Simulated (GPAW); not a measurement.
## CN in line between two Ta chains: current against bias, fitted and tested on a withheld row

System: CN in line between two Ta chains, 14 Ta, 1 C and 1 N in the cell. Cell as run: a = 9.000, b = 9.000, c = 35.847 Å, angles 90.0, 90.0, 90.0°, 16 atoms. From the study “Ballistic transport through CN in line between two Ta chains, cheap and dear”.

Method: GPAW LCAO, PAW setups; Landauer transmission from Green's functions with principal layers (ASE), zero bias; GPAW LCAO, PAW setups; Landauer transmission from Green's functions with principal layers (ASE), zero bias (GPAW 26.7.0). Settings shared by all rows: DZP basis, PBE, grid spacing 0.18 Å, smearing width 0.1 eV, energies (-2, 2, 0.05) eV, broadening 0.0001 eV, 1×1×2 SCF mesh, 10 k-points along the leads, period 12 Å, temperature 200 K. The geometry was built from estimated bond lengths and not relaxed, so the numbers describe this model structure. The run had no spin polarisation, so a magnetic state, which chains and small molecules with open shells often have, wasn't tested. Spin-orbit coupling is left out, which matters for the heavy atoms here. The currents use the zero-bias T(E) throughout, which holds only while the bias is small against the distance to the nearest feature.

Current through one cell, from the zero-bias transmission. not self-consistent under bias; the bias window is split evenly.

Results; the value marked ? is withheld:

```tsv
bias (V)	current (μA)
0.1	15.5
0.2	30.9
0.5	77.2
1	153.7
1.5	?
2	303.9
```

Q: Choose a law, fit it, and give the withheld current (bias = 1.5 V).

**Law.** With a transmission fixed at zero bias and a window split evenly, the current is odd in the bias: the first term is the conductance and the next ones follow the change of the transmission across the window. In symbols, I = c1 V + c3 V³ + c5 V⁵, with current in μA.

**Fit.** Least squares on 5 rows gives c1 = 154.651, c3 = -1.0434 and c5 = 0.092008.

```tsv
bias (V)	computed	fit	computed − fit
0.1	15.5	15.46	0.04
0.2	30.9	30.92	-0.02
0.5	77.2	77.20	0.00
1	153.7	153.70	0.00
2	303.9	303.90	0.00
```

In this fit the linear term is a conductance of 2 G₀ (G₀ = 77.48 μS).

**Prediction.** At bias = 1.5 V the law predicts 229.15 μA. The computed value is 229.1 μA, within one unit of its last digit of the prediction. The row lies between fitted rows, so this is an interpolation. The miss is of the size of the rounding of the printed values.

Measured cost: 5 min on 1 thread of Arm Neoverse V2, shared host (GPAW, transmission, PBE, LCAO, Ta14CN, 16 atoms, k-mesh 1×1×2, basis dzp, transverse mesh 1×1).

[Logs are printed without paths, hosts, clocks, repeated set-up lines and the standing remarks that a program may print on its own settings, such as how far it seeks lower states.]

[Hosts, paths, dates, database ids (printed as entryN), source tags and the programs' standing remarks are cut or masked in the printed files.]
